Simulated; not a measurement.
Computed results, one entry a study.

## A hypothetical structure for LuVGe2

It takes space group Cmcm (No. 63, orthorhombic). Conventional cell: a = 3.927 Å, b = 20.282 Å, c = 3.843 Å, α = 90.00°, β = 90.00°, γ = 90.00°. Nearest to Lu lie 6 Ge at 2.91 to 3.25 Å and 4 V at 3.15 Å. Nearest to Ge lie 1 V at 2.51 Å and 2 Ge at 2.52 Å and 6 Lu at 2.91 to 3.25 Å. Ge has 4 V at 2.61 to 2.62 Å and 4 Ge at 2.75 Å nearest. Nearest to V lie 5 Ge at 2.51 to 2.62 Å and 4 Lu at 3.15 Å. Farther neighbours are not listed.

```xyz
8
Lattice="1.9637 -10.1408 0.0000 1.9637 10.1408 0.0000 0.0000 0.0000 3.8432" Properties=species:S:1:pos:R:3 pbc="T T T"
Lu    1.9637   -8.3624    2.8824
Lu    1.9637    8.3624    0.9608
Ge    1.9637   -0.8143    2.8824
Ge    1.9637    0.8143    0.9608
Ge    1.9637    5.0922    2.8824
Ge    1.9637   -5.0922    0.9608
V     1.9637   -3.3194    2.8824
V     1.9637    3.3194    0.9608
```

| Quantity | Value |
| --- | --- |
| method | DFT, PBE, plane-wave PAW, files of the set soft_1, scalar-relativistic, ferromagnetic start, cell and ions relaxed at zero pressure; PAW set soft_1 (and 1 further level or step) |
| program | unnamed code |
| settings of one run | cutoff 420 eV, 7×7×7 k-mesh, Fermi-Dirac occupations, smearing width 0.05 eV, collinear spin, PAW set soft 1, starting moments 0 0 0 0 0 0 2 2 μB |
| cost | 2 runs, 14 min in all on 4 threads of Arm Neoverse V2, shared host (the runs of this entry) |
| notes | The run is spin-polarised, with a total moment of 3.05 μB a cell (absolute 3.52). Bands cross the Fermi level, so it is a metal or semimetal at this level. Spin-orbit coupling is left out, which can matter for elements this heavy. |
| space group, relaxed | Cmcm |
| conventional cell | a = 3.927, b = 20.282, c = 3.843 Å; α = 90.0°, β = 90.0°, γ = 90.0° |
| volume per atom | 19.13 Å³ (guess 17.97) |
| total moment | 3.05 μB in the cell of 8 atoms |

LuVGe2 relaxes to Cmcm with a = 3.927, b = 20.282 and c = 3.843 Å. The guessed volume was 6 % too small.

[Logs are printed without paths, hosts, clocks, repeated set-up lines and the standing remarks that a program may print on its own settings, such as how far it seeks lower states.]

[Hosts, paths, dates, database ids (printed as entryN), source tags and the programs' standing remarks are cut or masked in the printed files.]
